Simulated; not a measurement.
# How fast states decay through TiCdS3, part 2 of 3

A new crystal, TiCdS3: structure, gap and complex bands. It is built by putting S for O in the TiCdO3 structure of space group R-3, with the volume rescaled by atomic radii. The parent structure comes from the Materials Project.

PBE DFT, plane waves, PAW files (the session's first sound run).

So far. Step 2 (Cell and atoms at rest): The largest force component on a free atom ends at 0.0011 eV/Å.

The structure was built from a prototype and need not be the compound's stable phase.

## Step 3: Band edges

The energy window and the wavevectors of the next steps follow from the band edges, so these are searched first, off the mesh as well.

input.yaml

```yaml
crystal:
  lattice:
    - [3.18375682, 1.8381428571, 5.9058991205]
    - [-3.18375682, 1.8381428571, 5.9058991205]
    - [0.0, -3.6762857141, 5.9058991206]
  atoms:
    - { symbol: Ti, position: [0.8454793534, 0.8454793534, 0.8454793534] }
    - { symbol: Ti, position: [0.1545206466, 0.1545206466, 0.1545206466] }
    - { symbol: Cd, position: [0.6353797353, 0.6353797353, 0.6353797353] }
    - { symbol: Cd, position: [0.3646202647, 0.3646202647, 0.3646202647] }
    - { symbol: S, position: [0.7897010176, 0.4340675926, 0.0415868662] }
    - { symbol: S, position: [0.4340675926, 0.0415868662, 0.7897010176] }
    - { symbol: S, position: [0.0415868662, 0.7897010176, 0.4340675926] }
    - { symbol: S, position: [0.2102989824, 0.5659324074, 0.9584131338] }
    - { symbol: S, position: [0.9584131338, 0.2102989824, 0.5659324074] }
    - { symbol: S, position: [0.5659324074, 0.9584131338, 0.2102989824] }
kpoints:
  mp_grid: { grid: [6, 6, 6] }
  band_path: { path: [VBM, CBM], npoints: 30 }
scf:
  occupations: { method: fixed }
hamiltonian:
  xc: pbe
output:
  eigenvalues: true
  write_potential: true
  write_density: true
  volumetric_format: npy
  elf: true
```

Launch:

```console
$ dft run input.yaml --threads 2 --pin off --max-ram 4096MiB --backend cpu --events-out ev --progress --plain --runs-dir out
```

Numbers of over 12 decimals in the logs are rounded to 6 here.

The program printed:

```text
[...]
Crystal: 10 atoms, lattice volume = 207.375 Å³
Basis set: ecut = 420 eV, 4111 PW (Γ)
Bands: 60, of which v1, the nominal top of the filled ones, is band 50 counted from 1 (49 counted from 0)
Symmetry: 6 space group operations
[...]
k-points: 40 of 216
[...]
SCF iter   1: F=—  HF=-26930.031580 eV  |F-HF|=—  |Δ(HF+E_count)|=         —  Δρ=2.61e-3  dr2=2.21e-2  ethr=1.77e-3  ⟨swp⟩=5.0  Hψ=7220  notcnv=0  defer=273
[...]
SCF iter   8: F=-26930.031898 eV  HF=-26930.031898 eV  |F-HF|=4.95e-9  |Δ(HF+E_count)|=   4.78e-7  Δρ=3.65e-6  dr2=3.92e-8  ethr=1.00e-10  ⟨swp⟩=9.9  Hψ=8491  notcnv=0
SCF 1 converged in 8 iterations: F = -26930.031898 eV  dr2 = 3.92e-8
[...]
NSCF: frozen V_eff on 40 k-points
[...]
SCF converged after 8 iterations
Free energy (F): -26930.031898 eV
[...]
Internal energy: -26930.031898 eV  (E = F + TS)
E sigma→0 (E₀):  -26930.031898 eV
Fermi energy:    7.538398 eV
[...]
--- Band table (eV; the first three rows and the last of 40) ---
  k-point 0: bands = [... 46 lower, 7.0341, 7.4565, 7.4984, 7.4984, 8.8489, 9.1605, 9.1713, 9.1713, ... 6 higher]
  k-point 1: bands = [... 46 lower, 6.8771, 7.1355, 7.4213, 7.4956, 8.8141, 9.0395, 9.1480, 9.2820, ... 6 higher]
  k-point 2: bands = [... 46 lower, 6.5959, 6.9611, 7.2827, 7.3271, 8.6840, 8.8976, 9.0291, 9.2694, ... 6 higher]
  k-point 39: bands = [... 46 lower, 6.8540, 6.8540, 7.4440, 7.4440, 8.9227, 9.0441, 9.0441, 9.0732, ... 6 higher]
```

Run time: 81 s. Hardware: 2 threads of Arm Neoverse V1, shared host; peak memory 0.73 GiB; 2.7 min of CPU time.

This step gave:

```
free energy         : -26930.0319 eV
Fermi energy        : 7.538 eV
gap on the k-mesh   : 0.9883 eV
gap on path         : 0.9639 eV, by band count; negative where bands overlap
direct gap on path  : 1.265 eV
edge places on path : 0, 0.5908 1/A along the path
```

The electronic bands at the labelled points (eV, zero at the Fermi level (highest filled level under fixed occupations); v1 is the highest filled band, c1 the lowest empty one):

```csv
point,v4,v3,v2,v1,c1,c2,c3,c4
VBM,-0.54,-0.51,-0.08,0.02,1.35,1.52,1.55,1.66
halfway,-0.69,-0.60,-0.19,-0.06,1.25,1.52,1.65,1.70
CBM,-0.85,-0.62,-0.44,-0.32,0.98,1.43,1.53,1.68
```

ELF in the ac plane of the cell as run, not the conventional one, at fractional y = 0.042, with atoms of S within 0.2 Å of it. It is the smooth field of the valence electrons, not physical close to the nuclei.

Values, 10 rows by 16 columns, each cell a mean:
```
0.01 0.03 0.25 0.67 0.84 0.85 0.77 0.62 0.37 0.25 0.32 0.35 0.25 0.13 0.07 0.04
0.26 0.07 0.08 0.45 0.80 0.78 0.36 0.44 0.77 0.60 0.16 0.06 0.09 0.17 0.36 0.42
0.79 0.59 0.21 0.09 0.42 0.77 0.66 0.37 0.64 0.86 0.61 0.14 0.10 0.26 0.59 0.81
0.84 0.82 0.66 0.25 0.07 0.27 0.59 0.76 0.79 0.79 0.66 0.27 0.08 0.19 0.52 0.78
0.63 0.71 0.67 0.41 0.10 0.05 0.09 0.19 0.31 0.35 0.24 0.10 0.08 0.12 0.22 0.42
0.23 0.31 0.36 0.24 0.11 0.14 0.23 0.22 0.14 0.08 0.04 0.03 0.09 0.26 0.34 0.27
0.27 0.14 0.14 0.10 0.17 0.53 0.73 0.76 0.70 0.50 0.22 0.04 0.05 0.23 0.47 0.51
0.28 0.28 0.52 0.50 0.29 0.46 0.85 0.82 0.73 0.83 0.75 0.37 0.06 0.05 0.18 0.36
0.11 0.09 0.24 0.44 0.43 0.18 0.48 0.80 0.71 0.71 0.86 0.78 0.38 0.06 0.03 0.07
0.03 0.05 0.13 0.27 0.34 0.28 0.23 0.33 0.56 0.74 0.83 0.81 0.59 0.18 0.02 0.01
```
Columns run along a (7.0 Å), rows up along c (7.0 Å). Atoms in or near the plane, at fractional coordinates: S at (0.43, 0.79).

Valence density in the ac plane of the cell as run, not the conventional one, at fractional y = 0.042, with atoms of S within 0.2 Å of it. It is the smooth field of the valence electrons, not physical close to the nuclei.

Ten even steps from '0' (0.0 e/Å³) to '9' (2.9 e/Å³), each cell a mean:
```
0000012210000000000
0000023321000000000
0000023333100000000
0000013212310000000
0000002322320001111
1100000233321000112
2100000012210000012
2210000000100000001
1110000000000000000
0000000000000000000
0000000000000000000
0000000000000000000
0110000111100000000
1244201133210000000
0159721133331000000
0028941123332000000
0002531012333100000
0000111001222100000
0000011000011100000
```
Columns run along a (7.0 Å), rows up along c (7.0 Å). Atoms in or near the plane, at fractional coordinates: S at (0.43, 0.79).

Electrostatic potential energy in the ac plane of the cell as run, not the conventional one, at fractional y = 0.042, with atoms of S within 0.2 Å of it. With pseudopotentials it is smooth inside the atoms' cores, unlike the true potential.

Ten even steps from '0' (-27 eV) to '9' (13 eV), each cell a mean:
```
9999876789988899999
9999862147888889999
9999960002788778899
9999982010388767889
9999996100168876778
7899998510168887777
6789999875578988876
6689999998889999887
8789999999999999998
8889999999999999999
8889999999999999999
8888999989999999998
7656788877899999998
7522478732479999998
8620147730037999999
9741026750005899999
9874225774103899999
9987656888645899999
9999877889887899999
```
Columns run along a (7.0 Å; values clipped at the 3rd and 97th percentile), rows up along c (7.0 Å). Atoms in or near the plane, at fractional coordinates: S at (0.43, 0.79).

The searched edges give 0.964 eV, under the 0.988 eV of the mesh, which misses an edge.

## Step 4: Complex bands

This step: PBE DFT, plane waves, PAW files; complex bands by layer matching along the plane's normal.

The same crystal is laid in a cell whose first two vectors span the (001) plane (indices of the standard conventional cell, whose axes can be ordered otherwise than in the bulk input). At fixed energy and wavevector in the plane the solver finds all kz, real and complex. A few wavevectors are listed, (0, 0) and (0.2552, -0.276) in units of the plane's reciprocal vectors; the slowest state needn't be among them.

input.yaml

```yaml
crystal:
  lattice:
    - [6.36751364, 0.0, 0.0]
    - [3.18375682, 5.514428571, 0.0]
    - [3.18375682, -1.838142857, 5.905899121]
  atoms:
    - { symbol: Ti, position: [0.6909587068, 0.1545206466, 0.4635619398] }
    - { symbol: Ti, position: [0.3090412932, 0.8454793534, 0.5364380602] }
    - { symbol: Cd, position: [0.2707594706, 0.3646202647, 0.0938607941] }
    - { symbol: Cd, position: [0.7292405294, 0.6353797353, 0.9061392059] }
    - { symbol: S, position: [0.2237686102, 0.5659324074, 0.7346445236] }
    - { symbol: S, position: [0.4756544588, 0.9584131338, 0.7346445236] }
    - { symbol: S, position: [0.8312878838, 0.2102989824, 0.7346445236] }
    - { symbol: S, position: [0.7762313898, 0.4340675926, 0.2653554764] }
    - { symbol: S, position: [0.1687121162, 0.7897010176, 0.2653554764] }
    - { symbol: S, position: [0.5243455412, 0.0415868662, 0.2653554764] }
kpoints:
  mp_grid: { grid: [6, 6, 6] }
scf:
  occupations: { method: fixed }
hamiltonian:
  xc: pbe
output:
  eigenvalues: true
  transmission:
    leads: [[0, 0]]
    kpoints: [[0.0, 0.0], [0.2552, -0.276]]
    e_range: [-1.0, 1.96]
    de: 0.07
```

The program printed:

```text
[...]
Crystal: 10 atoms, lattice volume = 207.375 Å³
Basis set: ecut = 420 eV, 4111 PW (Γ)
Bands: 60, of which v1, the nominal top of the filled ones, is band 50 counted from 1 (49 counted from 0)
Symmetry: 6 space group operations
[...]
k-points: 40 of 216
[...]
SCF iter   1: F=—  HF=-26930.031599 eV  |F-HF|=—  |Δ(HF+E_count)|=         —  Δρ=2.61e-3  dr2=2.22e-2  ethr=1.77e-3  ⟨swp⟩=5.0  Hψ=7232  notcnv=0  defer=277
[...]
SCF iter   8: F=-26930.031906 eV  HF=-26930.031906 eV  |F-HF|=4.92e-9  |Δ(HF+E_count)|=   4.79e-7  Δρ=3.66e-6  dr2=3.96e-8  ethr=1.00e-10  ⟨swp⟩=9.8  Hψ=8465  notcnv=0
SCF 1 converged in 8 iterations: F = -26930.031906 eV  dr2 = 3.96e-8
[...]
transmission: 8 of 16 steps passed
transmission: 16 of 16 steps passed
SCF converged after 8 iterations
Free energy (F): -26930.031906 eV
[...]
Internal energy: -26930.031906 eV  (E = F + TS)
E sigma→0 (E₀):  -26930.031906 eV
Fermi energy:    7.538395 eV
[...]
--- Band table (eV; the first three rows and the last of 40) ---
  k-point 0: bands = [... 46 lower, 7.0341, 7.4565, 7.4984, 7.4984, 8.8489, 9.1605, 9.1713, 9.1713, ... 6 higher]
  k-point 1: bands = [... 46 lower, 6.9924, 6.9924, 7.5384, 7.5384, 8.8934, 9.0745, 9.0745, 9.1794, ... 6 higher]
  k-point 2: bands = [... 46 lower, 6.9176, 6.9176, 7.5009, 7.5009, 8.9156, 9.0269, 9.0269, 9.1240, ... 6 higher]
  k-point 39: bands = [... 46 lower, 6.6662, 6.8129, 6.9910, 7.0683, 8.6414, 8.9255, 9.0120, 9.1268, ... 6 higher]
--- Transmission ---
  basis      : 313 plane waves across, 8 finite elements along
  points     : 2, as listed
  energies   : 43 from -1.000000 to 1.940000 eV about the Fermi level, 0.070000 eV apart; the leads are filled to 0.494169 eV, and channels, transmission and decay are at 0.470000 eV
  crystal 0  : Cd2S6Ti2, at the sites [0, 0], period 5.9059 Å: whole cells are its period
    offset         : up to 0.0000 Å between an atom of the period and one for which it stands
    channels       : 0.000000e0 a spin
    conductance    : none, the energies end too early or step too widely for 300 K: set another output.transmission.e_range or a lower de, or, where they end at an eighth of basis.ecutwfc, a higher one
    slowest decay  : 0.1410 /Å at (0.0000, 0.0000)
```

It took 88 s on 2 threads; peak memory 1.3 GiB.

This step gave:

```yaml
level_to_which_the_leads_are_filled: 0.4942 eV from the Fermi level
decay_constant_at_the_filling_level_zone_centre: 0.1410 Å⁻¹
decay_constant_at_the_filling_level_slowest_listed_point: 0.141 Å⁻¹
```

K parallel (0, 0); values up to 1.5 1/Å, a degenerate pair printed once or twice; energies at which all values exceed this have no row. Im kz of the slowest decaying states against energy, zero at the highest filled level on the SCF mesh:

```csv
energy (eV),decay 1 (Å⁻¹),decay 2 (Å⁻¹),decay 3 (Å⁻¹),decay 4 (Å⁻¹)
-1.00,0.208,0.283,0.328,0.518
-0.79,0.156,0.355,0.388,1.12
-0.58,0.344,0.377,1.09,1.10
-0.37,0.179,0.394,0.395,1.02
-0.16,0.161,0.164,0.407,0.713
-0.02,0.0536,0.414,0.815,1.02
0.05,0.0769,0.127,0.417,0.818
0.26,0.118,0.238,0.425,0.819
0.47,0.141,0.280,0.430,0.809
0.68,0.154,0.300,0.433,0.792
0.89,0.159,0.304,0.434,0.770
1.10,0.149,0.288,0.440,0.668
1.31,0.0113,0.237,0.366,0.462
1.52,0.0835,0.109,0.185,0.537
1.73,0.0953,0.174,0.260,0.588
1.94,0.214,0.259,0.550,0.646
```

K parallel (0, 0). The Re kz of states that move upwards by energy, zero at the highest filled level on the SCF mesh:

```csv
energy (eV),channel 1 (Å⁻¹),channel 2 (Å⁻¹),channel 3 (Å⁻¹),channel 4 (Å⁻¹)
-1.00,-0.256,-,-,-
-0.79,-0.214,-,-,-
-0.58,-0.266,-0.266,-0.171,-
-0.37,-0.125,-,-,-
-0.16,-0.0620,-,-,-
-0.02,-0.317,-0.317,0.102,0.102
0.05,-,-,-,-
0.26,-,-,-,-
0.47,-,-,-,-
0.68,-,-,-,-
0.89,-,-,-,-
1.10,-,-,-,-
1.31,-,-,-,-
1.52,-0.205,-0.205,-,-
1.73,-,-,-,-
1.94,0.196,0.196,-,-
```

K parallel (0.2552, -0.276); values up to 1.5 1/Å, a degenerate pair printed once or twice; energies at which all values exceed this have no row. Table of Im kz of the slowest decaying states by energy, zero at the highest filled level on the SCF mesh:

```csv
energy (eV),decay 1 (Å⁻¹),decay 2 (Å⁻¹),decay 3 (Å⁻¹),decay 4 (Å⁻¹)
-1.00,0.0150,0.0386,0.0448,0.0576
-0.79,0.0402,0.0491,0.0589,0.0981
-0.58,0.0186,0.0606,0.0716,0.215
-0.37,0.0737,0.0744,0.235,0.315
-0.16,0.120,0.152,0.169,0.239
-0.02,0.160,0.179,0.197,0.300
0.05,0.174,0.188,0.208,0.320
0.26,0.204,0.207,0.230,0.364
0.47,0.213,0.220,0.242,0.384
0.68,0.201,0.224,0.244,0.382
0.89,0.141,0.211,0.231,0.378
1.10,0.164,0.189,0.396,0.407
1.31,0.102,0.129,0.330,0.360
1.52,0.0189,0.0250,0.269,0.330
1.73,0.162,0.190,0.399,0.417
1.94,0.0362,0.157,0.163,0.424
```

K parallel (0.2552, -0.276). Table of Re kz of states that move upwards by energy, zero at the highest filled level on the SCF mesh:

```csv
energy (eV),channel 1 (Å⁻¹),channel 2 (Å⁻¹),channel 3 (Å⁻¹)
-1.00,-0.0339,-,-
-0.93,-0.513,-,-
-0.79,0.411,-,-
-0.72,-0.514,-0.212,0.224
-0.58,-0.378,0.406,-
-0.51,-0.419,-0.318,-
-0.37,-0.332,-0.170,-
-0.30,-,-,-
-0.16,-,-,-
-0.09,-,-,-
-0.02,-,-,-
0.12,-,-,-
0.19,-,-,-
0.33,-,-,-
0.40,-,-,-
0.54,-,-,-
0.61,-,-,-
0.75,-,-,-
0.82,-,-,-
0.96,-,-,-
1.03,0.0741,-,-
1.10,0.157,-,-
1.24,-0.341,0.371,-
1.31,-0.241,-,-
1.45,-0.185,0.268,-
1.52,-0.0738,-,-
1.66,-0.502,-,-
1.73,-0.410,0.448,-
1.87,-0.497,-,-
1.94,0.329,-,-
```

At the listed wavevectors the last open channel is at -0.02 eV and the next at +1.03 eV on the grid. At +0.47 eV, the grid energy nearest the filling level (the middle of the gap on the SCF mesh), the slowest state at the listed wavevectors decays with κ = 0.141 Å⁻¹, its amplitude falling by e over 7.1 Å. Through 1 nm of this crystal that state's transmission falls by exp(−2 × 0.141 Å⁻¹ × 10 Å) = 0.060.

## Step 5: Decay over the two-dimensional zone

The listed points could miss the slowest state, so one energy near mid-gap is solved on a mesh of 10×10.

Edit input.yaml of step 4 so:

```diff
@@ -24,6 +24,2 @@
   eigenvalues: true
-  transmission:
-    leads: [[0, 0]]
-    kpoints: [[0.0, 0.0], [0.2552, -0.276]]
-    e_range: [-1.0, 1.96]
-    de: 0.07
+  transmission: { leads: [[0, 0]], kmesh: [10, 10], e_range: [0.48, 0.49], de: 0.05 }
```

The program printed:

```text
[...]
Crystal: 10 atoms, lattice volume = 207.375 Å³
Basis set: ecut = 420 eV, 4111 PW (Γ)
Bands: 60, of which v1, the nominal top of the filled ones, is band 50 counted from 1 (49 counted from 0)
Symmetry: 6 space group operations
[...]
k-points: 40 of 216
[...]
SCF iter   1: F=—  HF=-26930.031599 eV  |F-HF|=—  |Δ(HF+E_count)|=         —  Δρ=2.61e-3  dr2=2.22e-2  ethr=1.77e-3  ⟨swp⟩=5.0  Hψ=7232  notcnv=0  defer=277
[...]
SCF iter   8: F=-26930.031906 eV  HF=-26930.031906 eV  |F-HF|=4.92e-9  |Δ(HF+E_count)|=   4.79e-7  Δρ=3.66e-6  dr2=3.96e-8  ethr=1.00e-10  ⟨swp⟩=9.8  Hψ=8465  notcnv=0
SCF 1 converged in 8 iterations: F = -26930.031906 eV  dr2 = 3.96e-8
[...]
transmission: 32 of 144 steps passed
transmission: 64 of 144 steps passed
[...]
transmission: 144 of 144 steps passed
SCF converged after 8 iterations
Free energy (F): -26930.031906 eV
[...]
Internal energy: -26930.031906 eV  (E = F + TS)
E sigma→0 (E₀):  -26930.031906 eV
Fermi energy:    7.538395 eV
[...]
--- Band table (eV; the first three rows and the last of 40) ---
  k-point 0: bands = [... 46 lower, 7.0341, 7.4565, 7.4984, 7.4984, 8.8489, 9.1605, 9.1713, 9.1713, ... 6 higher]
  k-point 1: bands = [... 46 lower, 6.9924, 6.9924, 7.5384, 7.5384, 8.8934, 9.0745, 9.0745, 9.1794, ... 6 higher]
  k-point 2: bands = [... 46 lower, 6.9176, 6.9176, 7.5009, 7.5009, 8.9156, 9.0269, 9.0269, 9.1240, ... 6 higher]
  k-point 39: bands = [... 46 lower, 6.6662, 6.8129, 6.9910, 7.0683, 8.6414, 8.9255, 9.0120, 9.1268, ... 6 higher]
--- Transmission ---
  basis      : 313 plane waves across, 8 finite elements along
  points     : 18, standing for a mesh of 10 x 10
  energies   : 1 from 0.480000 to 0.480000 eV about the Fermi level; the leads are filled to 0.494169 eV, and channels, transmission and decay are at 0.480000 eV
  crystal 0  : Cd2S6Ti2, at the sites [0, 0], period 5.9059 Å: whole cells are its period
[...]
channels       : 0.000000e0 a spin
    conductance    : none, crystal 0 has no channel at the energies, or these end too early or step too widely for 300 K: set another output.transmission.e_range or a lower de, or, where they end at an eighth of basis.ecutwfc, a higher one
    slowest decay  : 0.1419 /Å at (0.0000, 0.0000)
```

It took 92 s on 2 threads; peak memory 1.4 GiB; 3.1 min of CPU time.

This step gave:

* least decay constant on the mesh: 0.1419 Å⁻¹

Slowest decay constant (1/Å; 0 where a channel is open) over k1 and k2. At 0.4800 eV from the Fermi level.

Values, 10 rows by 10 columns:
```
0.225 0.218 0.214 0.218 0.214 0.210 0.212 0.205 0.200 0.210
0.218 0.214 0.214 0.210 0.200 0.196 0.194 0.186 0.196 0.212
0.210 0.218 0.218 0.205 0.186 0.174 0.166 0.174 0.194 0.205
0.214 0.225 0.212 0.194 0.166 0.150 0.150 0.166 0.186 0.200
0.234 0.210 0.196 0.174 0.150 0.142 0.150 0.174 0.196 0.210
0.214 0.200 0.186 0.166 0.150 0.150 0.166 0.194 0.212 0.225
0.210 0.205 0.194 0.174 0.166 0.174 0.186 0.205 0.218 0.218
0.218 0.212 0.196 0.186 0.194 0.196 0.200 0.210 0.214 0.214
0.225 0.210 0.200 0.205 0.212 0.210 0.214 0.218 0.214 0.218
0.234 0.214 0.210 0.218 0.225 0.234 0.225 0.218 0.210 0.214
```
Columns: k1 (b1) from -0.5 to 0.4; rows upwards: k2 (b2) from -0.5 to 0.4.

The least value on the mesh is 0.142 Å⁻¹ at +0.48 eV. At that energy the listed points give about 0.142 Å⁻¹ by interpolation, so the mesh holds no clearly slower state.

## Step 6: Band edges at another level

This step: PBEsol DFT, plane waves, PAW files.

The edges again with PBEsol, at the same atoms.

input.yaml

```yaml
crystal:
  lattice:
    - [3.18375682, 1.8381428571, 5.9058991205]
    - [-3.18375682, 1.8381428571, 5.9058991205]
    - [0.0, -3.6762857141, 5.9058991206]
  atoms:
    - { symbol: Ti, position: [0.8454793534, 0.8454793534, 0.8454793534] }
    - { symbol: Ti, position: [0.1545206466, 0.1545206466, 0.1545206466] }
    - { symbol: Cd, position: [0.6353797353, 0.6353797353, 0.6353797353] }
    - { symbol: Cd, position: [0.3646202647, 0.3646202647, 0.3646202647] }
    - { symbol: S, position: [0.7897010176, 0.4340675926, 0.0415868662] }
    - { symbol: S, position: [0.4340675926, 0.0415868662, 0.7897010176] }
    - { symbol: S, position: [0.0415868662, 0.7897010176, 0.4340675926] }
    - { symbol: S, position: [0.2102989824, 0.5659324074, 0.9584131338] }
    - { symbol: S, position: [0.9584131338, 0.2102989824, 0.5659324074] }
    - { symbol: S, position: [0.5659324074, 0.9584131338, 0.2102989824] }
kpoints:
  mp_grid: { grid: [6, 6, 6] }
  band_path: { path: [VBM, CBM], npoints: 30 }
scf:
  occupations: { method: fixed }
hamiltonian:
  xc: pbesol
output:
  eigenvalues: true
```

The program printed:

```text
[...]
Crystal: 10 atoms, lattice volume = 207.375 Å³
Basis set: ecut = 420 eV, 4111 PW (Γ)
Bands: 60, of which v1, the nominal top of the filled ones, is band 50 counted from 1 (49 counted from 0)
Symmetry: 6 space group operations
[...]
k-points: 40 of 216
[...]
SCF iter   1: F=—  HF=-26634.959577 eV  |F-HF|=—  |Δ(HF+E_count)|=         —  Δρ=6.53e-3  dr2=1.36e-1  ethr=1.77e-3  ⟨swp⟩=5.0  Hψ=7227  notcnv=0  defer=276
[...]
SCF iter   8: F=-26634.935435 eV  HF=-26634.935435 eV  |F-HF|=1.66e-8  |Δ(HF+E_count)|=   4.82e-7  Δρ=4.49e-6  dr2=5.93e-8  ethr=1.00e-10  ⟨swp⟩=7.9  Hψ=8989  notcnv=0
SCF 1 converged in 8 iterations: F = -26634.935435 eV  dr2 = 5.93e-8
[...]
SCF converged after 8 iterations
Free energy (F): -26634.935435 eV
[...]
Internal energy: -26634.935435 eV  (E = F + TS)
E sigma→0 (E₀):  -26634.935435 eV
Fermi energy:    7.452340 eV
[...]
--- Band table (eV; the first three rows and the last of 40) ---
  k-point 0: bands = [... 46 lower, 6.9345, 7.3658, 7.4112, 7.4112, 8.7152, 9.0399, 9.0540, 9.0540, ... 6 higher]
  k-point 1: bands = [... 46 lower, 6.7745, 7.0393, 7.3307, 7.4061, 8.6818, 8.9161, 9.0264, 9.1638, ... 6 higher]
  k-point 2: bands = [... 46 lower, 6.4975, 6.8633, 7.1891, 7.2332, 8.5500, 8.7687, 8.9064, 9.1485, ... 6 higher]
  k-point 39: bands = [... 46 lower, 6.7543, 6.7543, 7.3576, 7.3576, 8.7932, 8.9185, 8.9185, 8.9441, ... 6 higher]
```

It took 77 s on 2 threads; peak memory 0.7 GiB.

Numbers from this step:

- free energy: -26634.9354 eV
- Fermi energy: 7.452 eV
- gap on the k-mesh: 0.9340 eV
- gap on path: 0.9074 eV, by band count; negative where bands overlap
- direct gap on path: 1.225 eV
- edge places on path: 0, 0.5953 1/A along the path

The electronic bands at the labelled points (eV, zero at the Fermi level (highest filled level under fixed occupations); v1 is the highest filled band, c1 the lowest empty one):

```csv
point,v4,v3,v2,v1,c1,c2,c3,c4
VBM,-0.55,-0.52,-0.08,0.02,1.31,1.49,1.52,1.63
halfway,-0.71,-0.61,-0.20,-0.06,1.20,1.48,1.62,1.66
CBM,-0.86,-0.64,-0.46,-0.32,0.92,1.39,1.49,1.65
```

The searched edges give 0.907 eV, under the 0.934 eV of the mesh, which misses an edge.

Between step 3 and this run (PBEsol) the value for the gap on path moves from 0.964 eV to 0.907 eV.

(Continued in part 3 of 3.)

[Logs are printed without paths, hosts, clocks, repeated set-up lines and the standing remarks that a program may print on its own settings, such as how far it seeks lower states.]

[Hosts, paths, dates, database ids (printed as entryN), source tags and the programs' standing remarks are cut or masked in the printed files.]

[New means built here by substitution; the compound itself may be known and measured.]
